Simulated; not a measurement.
# CaS/NaCl: a barrier between doped leads, part 2 of 3

How does the resistance of CaS/NaCl depend on the carrier density? The lead is CaS rock salt(001) and the layer set into it NaCl rock salt(001), on a common net of side 4.031 Å (-0.2 % and +0.2 % against typed lattice constants near PBE's). Layer spacings come from each crystal relaxed along the normal on that net, and the joins take the mean spacing. The first steps treat the bulk crystals alone.

PBE DFT, plane waves, PAW files (the session's first sound run).

So far. Step 3 (The bulk crystal and its band edges, strain 0.0019 …): The searched edges give 4.99 eV, as on the mesh.

### Step 5. The bulk crystal and its band edges, strain -0.0016, crystal CaS rock salt(001)

The band edges of the next crystal.

Input file input.yaml:

```yaml
crystal:
  lattice:
    - [4.031, 0.0, 0.0]
    - [0.0, 4.031, 0.0]
    - [0.0, 0.0, 5.7165135911]
  atoms:
    - { symbol: S, position: [0.0, 0.0, 0.0] }
    - { symbol: Ca, position: [0.5, 0.5, 0.0] }
    - { symbol: S, position: [0.5, 0.5, 0.5] }
    - { symbol: Ca, position: [0.0, 0.0, 0.5] }
kpoints:
  mp_grid: { grid: [6, 6, 4] }
  band_path: { path: [VBM, CBM], npoints: 24 }
scf:
  occupations: { method: fixed }
  max_iter: 120
hamiltonian:
  xc: pbe
output:
  eigenvalues: true
checkpoint:
  write: CaS.run
  compress: false
  write_wavefunctions: false
```

Run with:

```console
$ dft run input.yaml --threads 4 --pin off --max-ram 16384MiB --backend cpu --events-out ev --progress --plain --runs-dir out
```

Numbers of over 12 decimals in the logs are rounded to 6 here.

Log:

```text
[...]
Crystal: 4 atoms, lattice volume = 92.887 Å³
Basis set: ecut = 420 eV, 1843 PW (Γ)
Bands: 20, of which v1, the nominal top of the filled ones, is band 16 counted from 1 (15 counted from 0)
Symmetry: 32 space group operations
[...]
k-points: 30 of 144
[...]
SCF iter   1: F=—  HF=-5446.522923 eV  |F-HF|=—  |Δ(HF+E_count)|=         —  Δρ=3.23e-4  dr2=4.99e-5  ethr=1.77e-3  ⟨swp⟩=4.5  Hψ=2615  notcnv=0  defer=48
[...]
SCF iter   7: F=-5446.523335 eV  HF=-5446.523335 eV  |F-HF|=1.50e-8  |Δ(HF+E_count)|=   3.03e-8  Δρ=2.98e-6  dr2=1.70e-8  ethr=3.13e-10  ⟨swp⟩=8.5  Hψ=2652  notcnv=0
SCF 1 converged in 7 iterations: F = -5446.523335 eV  dr2 = 1.70e-8
[...]
SCF converged after 7 iterations
Free energy (F): -5446.523335 eV
[...]
Internal energy: -5446.523335 eV  (E = F + TS)
E sigma→0 (E₀):  -5446.523335 eV
Fermi energy:    5.910197 eV
[...]
--- Band table (eV; the first three rows and the last of 30) ---
  k-point 0: bands = [... 12 lower, 5.1138, 5.9085, 5.9102, 5.9102, 8.2854, 10.0269, 10.0609, 10.0805]
  k-point 1: bands = [... 12 lower, 5.1776, 5.1776, 5.7147, 5.7147, 8.4826, 9.7080, 10.4914, 10.6305]
  k-point 2: bands = [... 12 lower, 5.3872, 5.3872, 5.3872, 5.3872, 9.0244, 9.0244, 11.0487, 11.0487]
  k-point 29: bands = [... 12 lower, 4.1428, 4.1428, 4.3840, 4.3840, 10.7136, 10.7136, 10.7136, 10.7136]
```

The job ended after 2.5 s (4 threads of Arm Neoverse V2, shared host; peak memory 0.34 GiB; 8.7 s of CPU time).

This step gave:

```
free energy         : -5446.5233 eV
gap on the k-mesh   : 2.374 eV
gap on path         : 2.374 eV, by band count; negative where bands overlap
edge places on path : 0, 1.102 1/A along the path
```

Electronic bands along the path, in eV, zero at the Fermi level (highest filled level under fixed occupations); v1 is the highest filled band, c1 the lowest empty one:

| point | v4 | v3 | v2 | v1 | c1 | c2 | c3 | c4 |
| --- | --- | --- | --- | --- | --- | --- | --- | --- |
| VBM | -0.80 | 0.00 | 0.00 | 0.00 | 2.38 | 4.12 | 4.15 | 4.17 |
| halfway | -1.77 | -1.54 | -0.53 | -0.53 | 3.12 | 4.82 | 4.82 | 5.13 |
| CBM | -0.81 | -0.81 | -0.80 | -0.80 | 2.37 | 2.37 | 5.58 | 5.58 |

The electronic bands as a text plot (rows in eV, shown from -2.3 to 4.2 only; labels by their first letter):

```
    4.0 |+++++++++++++       ++            ++
    3.8 |             +++++++                ++
    3.5 |               +++++++                +++
    3.2 |             ++       +++++++            ++
    3.0 |          +++                +++++         ++
    2.7 |      ++++                        +++++++++  +++++
    2.4 |++++++                                     +++++++++++++
    2.1 |
    1.9 |
    1.6 |
    1.3 |
    1.1 |
    0.8 |
    0.5 |
    0.3 |
    0.0 |**********
   -0.3 |      **  ************
   -0.5 |        *****         **************
   -0.8 |********     **                     ********************
   -1.1 |        *********                        *******
   -1.4 |               *******            *******
   -1.6 |                    ****************
   -1.9 |                    ****************
   -2.2 |********************         ***************************
         V                                                      C
```

The searched edges give 2.37 eV, as on the mesh.

### Step 6. Conductance between doped leads, carrier density 2e20 holes a cm³

This step: PBE DFT, plane waves, PAW files; ballistic transmission by layer matching, the first crystal as both leads.

System of this step: CaS (8) / NaCl (2). The cell holds 20 atoms: 8 S, 8 Ca, 2 Cl and 2 Na. Cell: a = 4.031 Å, b = 4.031 Å, c = 28.559 Å, α = 90.0°, β = 90.0°, γ = 90.0°. Regions: 0: CaS, 16 atoms (8 S and 8 Ca); 1: NaCl, 4 atoms (2 Cl and 2 Na). The structure's axis is c. The cell carries charge +0.09281.

A background charge fills the lead's band edge, with occupations at 300 K and a denser mesh for the small Fermi surface.

Input file input.yaml:

```yaml
crystal:
  lattice:
    - [4.031, 0.0, 0.0]
    - [0.0, 4.031, 0.0]
    - [0.0, 0.0, 28.5594270686]
  atoms:
    - { symbol: S, position: [0.0, 0.0, 0.0] }
    - { symbol: Ca, position: [0.5, 0.5, 0.0] }
    - { symbol: S, position: [0.5, 0.5, 0.1000810271] }
    - { symbol: Ca, position: [0.0, 0.0, 0.1000810271] }
    - { symbol: S, position: [0.0, 0.0, 0.2001620543] }
    - { symbol: Ca, position: [0.5, 0.5, 0.2001620543] }
    - { symbol: S, position: [0.5, 0.5, 0.3002430814] }
    - { symbol: Ca, position: [0.0, 0.0, 0.3002430814] }
    - { symbol: S, position: [0.0, 0.0, 0.4003241086] }
    - { symbol: Ca, position: [0.5, 0.5, 0.4003241086] }
    - { symbol: S, position: [0.5, 0.5, 0.5004051357] }
    - { symbol: Ca, position: [0.0, 0.0, 0.5004051357] }
    - { symbol: S, position: [0.0, 0.0, 0.6004861628] }
    - { symbol: Ca, position: [0.5, 0.5, 0.6004861628] }
    - { symbol: S, position: [0.5, 0.5, 0.70056719] }
    - { symbol: Ca, position: [0.0, 0.0, 0.70056719] }
    - { symbol: Cl, position: [0.0, 0.0, 0.8004456493] }
    - { symbol: Na, position: [0.5, 0.5, 0.8004456493] }
    - { symbol: Cl, position: [0.5, 0.5, 0.9001215407] }
    - { symbol: Na, position: [0.0, 0.0, 0.9001215407] }
total_charge: 0.09281
kpoints:
  mp_grid: { grid: [12, 12, 3] }
scf:
  occupations: { method: fermi_dirac, width: 0.02585 }
  max_iter: 120
hamiltonian:
  xc: pbe
output:
  eigenvalues: true
  transmission: { leads: [[6, 8]], kmesh: [24, 24] }
  write_potential: true
  write_density: true
  volumetric_format: npy
```

Log:

```text
[...]
Crystal: 20 atoms, lattice volume = 464.061 Å³
Basis set: ecut = 420 eV, 9095 PW (Γ)
Bands: 100, of which v1, the nominal top of the filled ones, is band 80 counted from 1 (79 counted from 0)
Symmetry: 16 space group operations
[...]
k-points: 56 of 432
[...]
SCF iter   1: F=—  HF=-26925.505096 eV  |F-HF|=—  |Δ(HF+E_count)|=         —  Δρ=1.06e-3  dr2=1.68e-2  ethr=1.77e-3  ⟨swp⟩=12.5  Hψ=34495  notcnv=0  defer=129
[...]
SCF iter  14: F=-26925.501616 eV  HF=-26925.501617 eV  |F-HF|=6.88e-8  |Δ(HF+E_count)|=   3.45e-8  Δρ=1.57e-6  dr2=8.73e-8  ethr=6.25e-11  ⟨swp⟩=13.8  Hψ=25098  notcnv=0
SCF 1 converged in 14 iterations: F = -26925.501616 eV  dr2 = 8.73e-8
[...]
transmission: 381 of 3731 steps passed
transmission: 750 of 3731 steps passed
[...]
transmission: 3731 of 3731 steps passed
Second SCF, for the conductance: iteration 1, dr2 8.682e-6 eV
Second SCF, for the conductance: iteration 2, dr2 6.071e-6 eV
Second SCF, for the conductance: iteration 3, dr2 3.386e-6 eV
Second SCF, for the conductance: iteration 4, dr2 1.327e-6 eV
Second SCF, for the conductance: iteration 5, dr2 3.606e-7 eV
Second SCF, for the conductance: iteration 6, dr2 2.172e-7 eV
Second SCF, for the conductance: iteration 7, dr2 1.412e-7 eV
Second SCF, for the conductance: iteration 8, dr2 4.577e-8 eV
transmission: 381 of 3731 steps passed
transmission: 750 of 3731 steps passed
[...]
transmission: 3731 of 3731 steps passed
SCF converged after 14 iterations
Free energy (F): -26925.501616 eV
[...]
Internal energy: -26925.497790 eV  (E = F + TS)
E sigma→0 (E₀):  -26925.499703 eV
Entropy (-TS):   -0.003826 eV (-0.191 meV/atom)
Fermi energy:    5.253794 eV
[...]
--- Band table (eV; the first three rows and the last of 56) ---
  k-point 0: bands = [... 76 lower, 5.2572, 5.2572, 5.3255, 5.3255, 7.7725, 7.9022, 8.0809, 8.3184, ... 16 higher]
  k-point 1: bands = [... 76 lower, 5.2586, 5.2586, 5.3248, 5.3248, 7.7726, 7.9017, 8.0820, 8.3166, ... 16 higher]
  k-point 2: bands = [... 76 lower, 5.1166, 5.1855, 5.2084, 5.2471, 7.9633, 8.0884, 8.2598, 8.4869, ... 16 higher]
  k-point 55: bands = [... 76 lower, 4.4781, 4.4781, 4.5552, 4.5552, 7.8813, 7.8813, 8.2789, 8.2789, ... 16 higher]
--- Transmission ---
  basis      : 145 plane waves across, 41 finite elements along
  points     : 91, standing for a mesh of 24 x 24
  filling    : by a second SCF (8 iterations) under fermi_dirac of width 0.025852 eV on a mesh of 24 x 24 x 5, whose Fermi level is 5.254904 eV
  energies   : 21 from -0.258520 to 0.258520 eV about the Fermi level, 0.025852 eV apart; the leads are filled to 0.000000 eV, and channels, transmission and decay are at 0.000000 eV
  crystal 0  : S1Ca1, at the sites [6, 8], period 2.8583 Å, over 22.87 Å; its Hamiltonian steps by up to 10.9 meV
    offset         : up to 0.0000 Å between an atom of the period and one for which it stands
    filled         : 16.4 meV under the level at which it is neutral
    channels       : 7.465278e-2 a spin
    conductance    : 3.2979e13 S/m² at 300 K; may be off by some 0.0 % by where its bands' edges are placed, 23.3 % from the k-mesh, 20.3 % from the distance to neutral
    slowest decay  : 0.0454 /Å at (0.0833, 0.0833)
  junction   : crystal 0 to crystal 0, 10.00 to 35.71 Å
    transmission   : 3.731457e-4 a spin
    conductance    : 2.0876e11 S/m² at 300 K (1.5997e11 on every other point, 2.0812e11 on every other energy)
    error estimate : 0.3 % from the energy spacing and 3.9 % from band edges of the leads and from resonances (wavevectors taken as independent; lower de), 56.7 % from the k-mesh, 53.2 % from the steps of its leads' Hamiltonians or their offsets (lay more layers), 26.3 % from the distance to neutral
    resistance     : 4.7598e0 Ω µm² beyond half of each lead's own
```

Run time: 7.9 min. Hardware: 4 threads; peak memory 6.7 GiB.

This step gave:

| Quantity | Value |
| --- | --- |
| free energy | -26925.5016 eV |
| Fermi energy | 5.254 eV |
| transmission at the Fermi level (a spin, zone mean) | 3.73e-4 |
| channels of the lower lead | 0.07465 |
| potential step in the lower lead | 10.9 meV |
| ballistic conductance of the lower lead | 3.30e13 S/m² |
| junction conductance | 2.09e11 S/m² |
| error estimates by source, in the log's order | 0.3, 3.9, 56.7, 53.2, 26.3 % |
| resistance-area product beyond the leads | 4.760 Ω um² |

One spin. The transmission, zone mean by energy, zero at the Fermi level of the second SCF:

| energy (eV) | transmission, zone mean |
| --- | --- |
| -0.259 | 0.00256 |
| -0.233 | 0.00252 |
| -0.207 | 0.00531 |
| -0.181 | 0.00204 |
| -0.155 | 0.00184 |
| -0.129 | 0.00148 |
| -0.103 | 0.00114 |
| -0.078 | 9.1e-4 |
| -0.052 | 0.00120 |
| -0.026 | 4.5e-4 |
| 0.000 | 3.7e-4 |
| 0.026 | 1.0e-4 |
| 0.052 | 6.3e-5 |
| 0.078 | 6.7e-8 |
| 0.103 | 0 |
| 0.129 | 0 |
| 0.155 | 0 |
| 0.181 | 0 |
| 0.207 | 0 |
| 0.233 | 0 |
| 0.259 | 0 |

One spin. Table of open channels, zone mean by energy, zero at the Fermi level of the second SCF:

| energy (eV) | open channels, zone mean |
| --- | --- |
| -0.259 | 0.352 |
| -0.233 | 0.304 |
| -0.207 | 0.283 |
| -0.181 | 0.227 |
| -0.155 | 0.227 |
| -0.129 | 0.193 |
| -0.103 | 0.172 |
| -0.078 | 0.137 |
| -0.052 | 0.116 |
| -0.026 | 0.0955 |
| 0.000 | 0.0747 |
| 0.026 | 0.0330 |
| 0.052 | 0.0260 |
| 0.078 | 0.00174 |
| 0.103 | 0 |
| 0.129 | 0 |
| 0.155 | 0 |
| 0.181 | 0 |
| 0.207 | 0 |
| 0.233 | 0 |
| 0.259 | 0 |

Transmission over k1 and k2. At 0.0000 eV from the Fermi level.

Ten even steps from '0' (0.00 × 1e-2) to '9' (2.78 × 1e-2):
```
000000000000000000000000
000000000000000000000000
000000000000000000000000
000000000000000000000000
000000000000000000000000
000000000000000000000000
000000000000000000000000
000000000000000000000000
000000000000000000000000
000000000002120000000000
000000000022922000000000
000000000019791000000000
000000000022922000000000
000000000002120000000000
000000000000000000000000
000000000000000000000000
000000000000000000000000
000000000000000000000000
000000000000000000000000
000000000000000000000000
000000000000000000000000
000000000000000000000000
000000000000000000000000
000000000000000000000000
```
Columns: k1 (b1) from -0.5 to 0.458; rows upwards: k2 (b2) from -0.5 to 0.458.

Open channels of the lower lead over k1 and k2. At 0.0000 eV from the Fermi level.

Ten even steps from '_' (0.00) to '@' (3.00):
```
________________________________________________
________________________________________________
________________________________________________
________________________________________________
________________________________________________
________________________________________________
________________________________________________
________________________________________________
________________________________________________
______________________**--**____________________
____________________****@@****__________________
____________________--@@@@@@--__________________
____________________****@@****__________________
______________________**--**____________________
________________________________________________
________________________________________________
________________________________________________
________________________________________________
________________________________________________
________________________________________________
________________________________________________
________________________________________________
________________________________________________
________________________________________________
```
Columns: k1 (b1) from -0.5 to 0.458; rows upwards: k2 (b2) from -0.5 to 0.458.

G = 2.1e11 S/m² (1/G = 4.79 Ω µm²). The largest error estimate is 57 %, from the mesh across the current. In the worse lead the potential repeats within 11 meV, which the program lets pass, though it still puts 53 % of error on the junction's conductance through them.

(Continued in part 3 of 3.)

[Logs are printed without paths, hosts, clocks, repeated set-up lines and the standing remarks that a program may print on its own settings, such as how far it seeks lower states.]

[Hosts, paths, dates, database ids (printed as entryN), source tags and the programs' standing remarks are cut or masked in the printed files.]
